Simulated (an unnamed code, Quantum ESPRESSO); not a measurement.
# Charging Hf(0001), 4 layers, one monolayer of H on top sites, part 3 of 6

Wanted: the capacitance of Hf(0001), 4 layers, one monolayer of H on top sites by the effective screening medium.

Quantum ESPRESSO 7.5; plane-wave DFT, PBE, GBRV ultrasoft pseudopotentials; geometry by the unnamed code with PAW datasets.

So far. Step 3 (SCF with pw.x: charge -0.0266 e): Inside the slab this potential holds the local part of the pseudopotentials, which can be repulsive at the nuclei; only its value in the vacuum has a meaning of its own. Step 3 (SCF with pw.x: charge -0.0266 e): Gauss's law asks for a slope of 180.95 q/A = -0.543 eV/Å in the gap; the run gives -0.542.

**4. SCF with pw.x: charge -0.0133 e**

The charge is stepped; where the run before has converged, its density is the start.

q1.in reads:

```
&control
  prefix = 'q1'
  outdir = './out'
  pseudo_dir = './pseudo'
  calculation = 'scf'
  tprnfor = .true.
/
&system
  ibrav = 0
  nat = 5
  ntyp = 2
  ecutwfc = 40
  ecutrho = 200
  occupations = 'smearing'
  smearing = 'mv'
  degauss = 0.02
  assume_isolated = 'esm'
  esm_bc = 'bc3'
  tot_charge = -0.0133
/
&electrons
  conv_thr = 1e-08
  mixing_beta = 0.4
  electron_maxstep = 120
  mixing_mode = 'local-TF'
  startingpot = 'file'
/
ATOMIC_SPECIES
  Hf  178.4900  hf_pbe_v1.uspp.F.UPF
  H   1.0080  h_pbe_v1.4.uspp.F.UPF
CELL_PARAMETERS angstrom
  3.19999999999411 0.00000000000000 0.00000000000000
  1.59999999999705 2.77128129210510 0.00000000000000
  0.00000000000000 0.00000000000000 25.59360000000000
ATOMIC_POSITIONS crystal
  Hf  0.666666666667 0.666666666667 -0.070281200908
  Hf  0.000000000000 0.000000000000 0.028618524092
  Hf  0.666666666667 0.666666666667 0.128087271376
  Hf  0.000000000000 0.000000000000 0.229405750978
  H   0.000000000000 0.000000000000 0.302370473226
K_POINTS automatic
  12 12 1 0 0 0
```

The run is started by

```
$ cp -r out/q0.save out/q1.save
$ OMP_NUM_THREADS=1 mpirun -n 4 pw.x -nk 4 -in q1.in > q1.out
```

Log:

```text
[banner, memory and clock lines left out]
Program PWSCF v.7.5 starts
[...]
Message from routine setup:
[...]
number of electrons       =        49.01
     number of Kohn-Sham states=           29
     kinetic-energy cutoff     =      40.0000  Ry
     charge density cutoff     =     200.0000  Ry
[...]
number of k points=    19  Marzari-Vanderbilt smearing, width (Ry)=  0.0200
[...]
Dense  grid:    73183 G-vectors     FFT dimensions: (  27,  27, 225)
[...]
The initial density is read from file :
[...]
negative rho (up, down):  4.420E-01 0.000E+00
     Starting wfcs are   53 randomized atomic wfcs
[...]
negative rho (up, down):  4.427E-01 0.000E+00
[...]
estimated scf accuracy    <       2.39566035 Ry
[...]
negative rho (up, down):  4.429E-01 0.000E+00
[...]
estimated scf accuracy    <       0.25822247 Ry
[...]
negative rho (up, down):  4.427E-01 0.000E+00
[...]
estimated scf accuracy    <       0.02899116 Ry
[...]
negative rho (up, down):  4.424E-01 0.000E+00
[...]
estimated scf accuracy    <       0.00604683 Ry
[...]
negative rho (up, down):  4.423E-01 0.000E+00
[...]
estimated scf accuracy    <       0.06958024 Ry
[...]
negative rho (up, down):  4.421E-01 0.000E+00
[...]
estimated scf accuracy    <       0.01960548 Ry
[...]
negative rho (up, down):  4.420E-01 0.000E+00
[...]
estimated scf accuracy    <       0.00941512 Ry
[...]
negative rho (up, down):  4.421E-01 0.000E+00
[...]
estimated scf accuracy    <       0.00206891 Ry
[...]
negative rho (up, down):  4.420E-01 0.000E+00
[...]
estimated scf accuracy    <       0.00163205 Ry
[...]
negative rho (up, down):  4.420E-01 0.000E+00
[...]
estimated scf accuracy    <       0.00089755 Ry
[...]
negative rho (up, down):  4.420E-01 0.000E+00
[...]
estimated scf accuracy    <       0.00042665 Ry
[...]
negative rho (up, down):  4.420E-01 0.000E+00
[...]
estimated scf accuracy    <       0.00096405 Ry
[...]
negative rho (up, down):  4.420E-01 0.000E+00
[...]
estimated scf accuracy    <       0.00043531 Ry
[...]
negative rho (up, down):  4.420E-01 0.000E+00
[...]
estimated scf accuracy    <       0.00011528 Ry
[...]
negative rho (up, down):  4.420E-01 0.000E+00
[...]
estimated scf accuracy    <       0.00007447 Ry
[...]
negative rho (up, down):  4.420E-01 0.000E+00
[...]
estimated scf accuracy    <       0.00004986 Ry
[...]
negative rho (up, down):  4.420E-01 0.000E+00
[...]
estimated scf accuracy    <       0.00015766 Ry
[...]
negative rho (up, down):  4.420E-01 0.000E+00
[...]
estimated scf accuracy    <       0.00005737 Ry
[...]
negative rho (up, down):  4.420E-01 0.000E+00
[...]
estimated scf accuracy    <       0.00002351 Ry
[...]
negative rho (up, down):  4.420E-01 0.000E+00
[...]
estimated scf accuracy    <       0.00006250 Ry
[...]
negative rho (up, down):  4.420E-01 0.000E+00
[...]
estimated scf accuracy    <       0.00007113 Ry
[...]
negative rho (up, down):  4.420E-01 0.000E+00
[...]
estimated scf accuracy    <       0.00005213 Ry
[...]
negative rho (up, down):  4.420E-01 0.000E+00
[...]
estimated scf accuracy    <       0.00002924 Ry
[...]
negative rho (up, down):  4.421E-01 0.000E+00
[...]
estimated scf accuracy    <       0.00001859 Ry
[...]
negative rho (up, down):  4.421E-01 0.000E+00
[...]
estimated scf accuracy    <       0.00000111 Ry
[...]
negative rho (up, down):  4.421E-01 0.000E+00
[...]
estimated scf accuracy    <       0.00000164 Ry
[...]
negative rho (up, down):  4.421E-01 0.000E+00
[...]
estimated scf accuracy    <       0.00000174 Ry
[...]
negative rho (up, down):  4.421E-01 0.000E+00
[...]
estimated scf accuracy    <       0.00000131 Ry
[...]
negative rho (up, down):  4.421E-01 0.000E+00
[...]
estimated scf accuracy    <       0.00000064 Ry
[...]
negative rho (up, down):  4.421E-01 0.000E+00
[...]
estimated scf accuracy    <       0.00000034 Ry
[...]
negative rho (up, down):  4.421E-01 0.000E+00
[...]
estimated scf accuracy    <       0.00000011 Ry
[...]
negative rho (up, down):  4.421E-01 0.000E+00
[...]
estimated scf accuracy    <       0.00000006 Ry
[...]
negative rho (up, down):  4.421E-01 0.000E+00
[...]
estimated scf accuracy    <       0.00000001 Ry
[...]
negative rho (up, down):  4.421E-01 0.000E+00
[...]
estimated scf accuracy    <       0.00000002 Ry
[...]
negative rho (up, down):  4.421E-01 0.000E+00
[...]
the Fermi energy is    -5.0983 ev
!    total energy              =    -636.84692853 Ry
     estimated scf accuracy    <          4.1E-09 Ry
     smearing contrib. (-TS)   =      -0.00220498 Ry
     internal energy E=F+TS    =    -636.84472356 Ry
[...]
one-electron contribution =  -32277.07452500 Ry
     hartree contribution      =   16120.70221545 Ry
     xc contribution           =    -303.33650400 Ry
     ewald contribution        =   15822.86408999 Ry
     convergence has been achieved in  35 iterations
     negative rho (up, down):  4.421E-01 0.000E+00
[...]
Total force =     0.029498     Total SCF correction =     0.000402
[...]
```

This step gave:

- Fermi energy: -5.098 eV
- vacuum line at the lower end of the cell, over the Fermi level: 4.413 eV
- slope of the potential above: -0.2711 eV/Å
- vacuum line at the upper end of the cell, over the Fermi level: 5.098 eV

The electrode's potential over the Fermi level goes from 3.820 to 5.098 eV, the far face's from 4.404 to 4.413 eV.

**5. Self-consistent run**

q2.in, as its differences from the input of step 4:

```diff
@@ -1,3 +1,3 @@
 &control
-  prefix = 'q1'
+  prefix = 'q2'
   outdir = './out'
@@ -18,3 +18,3 @@
   esm_bc = 'bc3'
-  tot_charge = -0.0133
+  tot_charge = 0.0
 /
```

The run is started by

```
$ cp -r out/q1.save out/q2.save
$ OMP_NUM_THREADS=1 mpirun -n 4 pw.x -nk 4 -in q2.in > q2.out
```

Log:

```text
[banner, memory and clock lines left out]
Program PWSCF v.7.5 starts
[...]
Message from routine setup:
[...]
number of electrons       =        49.00
     number of Kohn-Sham states=           30
     kinetic-energy cutoff     =      40.0000  Ry
     charge density cutoff     =     200.0000  Ry
[...]
number of k points=    19  Marzari-Vanderbilt smearing, width (Ry)=  0.0200
[...]
Dense  grid:    73183 G-vectors     FFT dimensions: (  27,  27, 225)
[...]
The initial density is read from file :
[...]
negative rho (up, down):  4.420E-01 0.000E+00
     Starting wfcs are   53 randomized atomic wfcs
[...]
negative rho (up, down):  4.427E-01 0.000E+00
[...]
estimated scf accuracy    <       2.37444314 Ry
[...]
negative rho (up, down):  4.429E-01 0.000E+00
[...]
estimated scf accuracy    <       0.21904537 Ry
[...]
negative rho (up, down):  4.426E-01 0.000E+00
[...]
estimated scf accuracy    <       0.02076381 Ry
[...]
negative rho (up, down):  4.423E-01 0.000E+00
[...]
estimated scf accuracy    <       0.00588927 Ry
[...]
negative rho (up, down):  4.421E-01 0.000E+00
[...]
estimated scf accuracy    <       0.01304636 Ry
[...]
negative rho (up, down):  4.421E-01 0.000E+00
[...]
estimated scf accuracy    <       0.00258561 Ry
[...]
negative rho (up, down):  4.421E-01 0.000E+00
[...]
estimated scf accuracy    <       0.00827811 Ry
[...]
negative rho (up, down):  4.419E-01 0.000E+00
[...]
estimated scf accuracy    <       0.00108462 Ry
[...]
negative rho (up, down):  4.420E-01 0.000E+00
[...]
estimated scf accuracy    <       0.00020836 Ry
[...]
negative rho (up, down):  4.420E-01 0.000E+00
[...]
estimated scf accuracy    <       0.00223395 Ry
[...]
negative rho (up, down):  4.420E-01 0.000E+00
[...]
estimated scf accuracy    <       0.00135592 Ry
[...]
negative rho (up, down):  4.420E-01 0.000E+00
[...]
estimated scf accuracy    <       0.00089644 Ry
[...]
negative rho (up, down):  4.420E-01 0.000E+00
[...]
estimated scf accuracy    <       0.00037556 Ry
[...]
negative rho (up, down):  4.421E-01 0.000E+00
[...]
estimated scf accuracy    <       0.00002152 Ry
[...]
negative rho (up, down):  4.421E-01 0.000E+00
[...]
estimated scf accuracy    <       0.00000796 Ry
[...]
negative rho (up, down):  4.420E-01 0.000E+00
[...]
estimated scf accuracy    <       0.00000553 Ry
[...]
negative rho (up, down):  4.421E-01 0.000E+00
[...]
estimated scf accuracy    <       0.00000758 Ry
[...]
negative rho (up, down):  4.421E-01 0.000E+00
[...]
estimated scf accuracy    <       0.00001186 Ry
[...]
negative rho (up, down):  4.421E-01 0.000E+00
[...]
estimated scf accuracy    <       0.00000386 Ry
[...]
negative rho (up, down):  4.420E-01 0.000E+00
[...]
estimated scf accuracy    <       0.00000106 Ry
[...]
negative rho (up, down):  4.421E-01 0.000E+00
[...]
estimated scf accuracy    <       0.00000036 Ry
[...]
negative rho (up, down):  4.421E-01 0.000E+00
[...]
estimated scf accuracy    <       0.00000050 Ry
[...]
negative rho (up, down):  4.421E-01 0.000E+00
[...]
estimated scf accuracy    <       0.00000036 Ry
[...]
negative rho (up, down):  4.421E-01 0.000E+00
[...]
estimated scf accuracy    <       0.00000034 Ry
[...]
negative rho (up, down):  4.421E-01 0.000E+00
[...]
estimated scf accuracy    <       0.00000028 Ry
[...]
negative rho (up, down):  4.421E-01 0.000E+00
[...]
estimated scf accuracy    <       0.00000035 Ry
[...]
negative rho (up, down):  4.421E-01 0.000E+00
[...]
estimated scf accuracy    <       0.00000018 Ry
[...]
negative rho (up, down):  4.421E-01 0.000E+00
[...]
estimated scf accuracy    <       0.00000013 Ry
[...]
negative rho (up, down):  4.421E-01 0.000E+00
[...]
estimated scf accuracy    <       0.00000004 Ry
[...]
negative rho (up, down):  4.421E-01 0.000E+00
[...]
estimated scf accuracy    <       0.00000001 Ry
[...]
negative rho (up, down):  4.421E-01 0.000E+00
[...]
estimated scf accuracy    <       0.00000002 Ry
[...]
negative rho (up, down):  4.421E-01 0.000E+00
[...]
the Fermi energy is    -6.3854 ev
!    total energy              =    -636.84129603 Ry
     estimated scf accuracy    <          2.5E-09 Ry
     smearing contrib. (-TS)   =      -0.00212305 Ry
     internal energy E=F+TS    =    -636.83917298 Ry
[...]
one-electron contribution =  -32272.43923736 Ry
     hartree contribution      =   16116.06516571 Ry
     xc contribution           =    -303.32919132 Ry
     ewald contribution        =   15822.86408999 Ry
     convergence has been achieved in  32 iterations
     negative rho (up, down):  4.421E-01 0.000E+00
[...]
Total force =     0.029381     Total SCF correction =     0.000170
[...]
```

This step gave:

```
Fermi energy                                                   : -6.385 eV
vacuum line at the lower end of the cell, over the Fermi level : 4.408 eV
slope of the potential above                                   : 7.35e-5 eV/Å
vacuum line at the upper end of the cell, over the Fermi level : 6.385 eV
```

The run needed 32 iterations to bring the estimated error under 1e-08 Ry.

The electrode's potential over the Fermi level goes from 5.098 to 6.385 eV, the far face's from 4.413 to 4.408 eV.

**6. Ground state: charge 0.0133 e**

q3.in, as its differences from the input of step 5:

```diff
@@ -1,3 +1,3 @@
 &control
-  prefix = 'q2'
+  prefix = 'q3'
   outdir = './out'
@@ -18,3 +18,3 @@
   esm_bc = 'bc3'
-  tot_charge = 0.0
+  tot_charge = 0.0133
 /
```

The run is started by

```
$ cp -r out/q2.save out/q3.save
$ OMP_NUM_THREADS=1 mpirun -n 4 pw.x -nk 4 -in q3.in > q3.out
```

Log:

```text
[banner, memory and clock lines left out]
Program PWSCF v.7.5 starts
[...]
Message from routine setup:
[...]
number of electrons       =        48.99
     number of Kohn-Sham states=           29
     kinetic-energy cutoff     =      40.0000  Ry
     charge density cutoff     =     200.0000  Ry
[...]
number of k points=    19  Marzari-Vanderbilt smearing, width (Ry)=  0.0200
[...]
Dense  grid:    73183 G-vectors     FFT dimensions: (  27,  27, 225)
[...]
The initial density is read from file :
[...]
negative rho (up, down):  4.420E-01 0.000E+00
     Starting wfcs are   53 randomized atomic wfcs
[...]
negative rho (up, down):  4.428E-01 0.000E+00
[...]
estimated scf accuracy    <       2.42917956 Ry
[...]
negative rho (up, down):  4.429E-01 0.000E+00
[...]
estimated scf accuracy    <       0.23285474 Ry
[...]
negative rho (up, down):  4.426E-01 0.000E+00
[...]
estimated scf accuracy    <       0.02779897 Ry
[...]
negative rho (up, down):  4.423E-01 0.000E+00
[...]
estimated scf accuracy    <       0.00771442 Ry
[...]
negative rho (up, down):  4.423E-01 0.000E+00
[...]
estimated scf accuracy    <       0.03083561 Ry
[...]
negative rho (up, down):  4.421E-01 0.000E+00
[...]
estimated scf accuracy    <       0.01008920 Ry
[...]
negative rho (up, down):  4.420E-01 0.000E+00
[...]
estimated scf accuracy    <       0.00671713 Ry
[...]
negative rho (up, down):  4.421E-01 0.000E+00
[...]
estimated scf accuracy    <       0.00125011 Ry
[...]
negative rho (up, down):  4.420E-01 0.000E+00
[...]
estimated scf accuracy    <       0.00408243 Ry
[...]
negative rho (up, down):  4.420E-01 0.000E+00
[...]
estimated scf accuracy    <       0.00148533 Ry
[...]
negative rho (up, down):  4.420E-01 0.000E+00
[...]
estimated scf accuracy    <       0.00075119 Ry
[...]
negative rho (up, down):  4.420E-01 0.000E+00
[...]
estimated scf accuracy    <       0.00050710 Ry
[...]
negative rho (up, down):  4.420E-01 0.000E+00
[...]
estimated scf accuracy    <       0.00037645 Ry
[...]
negative rho (up, down):  4.420E-01 0.000E+00
[...]
estimated scf accuracy    <       0.00000614 Ry
[...]
negative rho (up, down):  4.420E-01 0.000E+00
[...]
estimated scf accuracy    <       0.00008907 Ry
[...]
negative rho (up, down):  4.420E-01 0.000E+00
[...]
estimated scf accuracy    <       0.00011540 Ry
[...]
negative rho (up, down):  4.421E-01 0.000E+00
[...]
estimated scf accuracy    <       0.00013358 Ry
[...]
negative rho (up, down):  4.420E-01 0.000E+00
[...]
estimated scf accuracy    <       0.00009860 Ry
[...]
negative rho (up, down):  4.420E-01 0.000E+00
[...]
estimated scf accuracy    <       0.00000151 Ry
[...]
negative rho (up, down):  4.421E-01 0.000E+00
[...]
estimated scf accuracy    <       0.00000650 Ry
[...]
negative rho (up, down):  4.421E-01 0.000E+00
[...]
estimated scf accuracy    <       0.00000281 Ry
[...]
negative rho (up, down):  4.421E-01 0.000E+00
[...]
estimated scf accuracy    <       0.00000009 Ry
[...]
negative rho (up, down):  4.421E-01 0.000E+00
[...]
estimated scf accuracy    <       0.00000060 Ry
[...]
negative rho (up, down):  4.421E-01 0.000E+00
[...]
estimated scf accuracy    <       0.00000029 Ry
[...]
negative rho (up, down):  4.421E-01 0.000E+00
[...]
estimated scf accuracy    <       0.00000005 Ry
[...]
negative rho (up, down):  4.421E-01 0.000E+00
[...]
the Fermi energy is    -7.6790 ev
!    total energy              =    -636.83441127 Ry
     estimated scf accuracy    <          1.5E-09 Ry
     smearing contrib. (-TS)   =      -0.00203432 Ry
     internal energy E=F+TS    =    -636.83237695 Ry
[...]
one-electron contribution =  -32267.78953054 Ry
     hartree contribution      =   16111.41473890 Ry
     xc contribution           =    -303.32167531 Ry
     ewald contribution        =   15822.86408999 Ry
     convergence has been achieved in  26 iterations
     negative rho (up, down):  4.421E-01 0.000E+00
[...]
Total force =     0.029167     Total SCF correction =     0.000107
[...]
```

Read from the output:

| Quantity | Value |
| --- | --- |
| Fermi energy | -7.679 eV |
| vacuum line at the lower end of the cell, over the Fermi level | 4.410 eV |
| slope of the potential above | 0.2713 eV/Å |
| vacuum line at the upper end of the cell, over the Fermi level | 7.679 eV |

The electrode's potential over the Fermi level goes from 6.385 to 7.679 eV, the far face's from 4.408 to 4.410 eV.

(Continued in part 4 of 6.)

[Logs are printed without paths, hosts, clocks, repeated set-up lines and the standing remarks that a program may print on its own settings, such as how far it seeks lower states.]

[Hosts, paths, dates, database ids (printed as entryN), source tags and the programs' standing remarks are cut or masked in the printed files.]

[Maps of the electrostatic potential energy from the unnamed code leave out the sawtooth potential of an applied field or a dipole correction, so their vacuum need not be flat; planar profiles and work functions include it.]
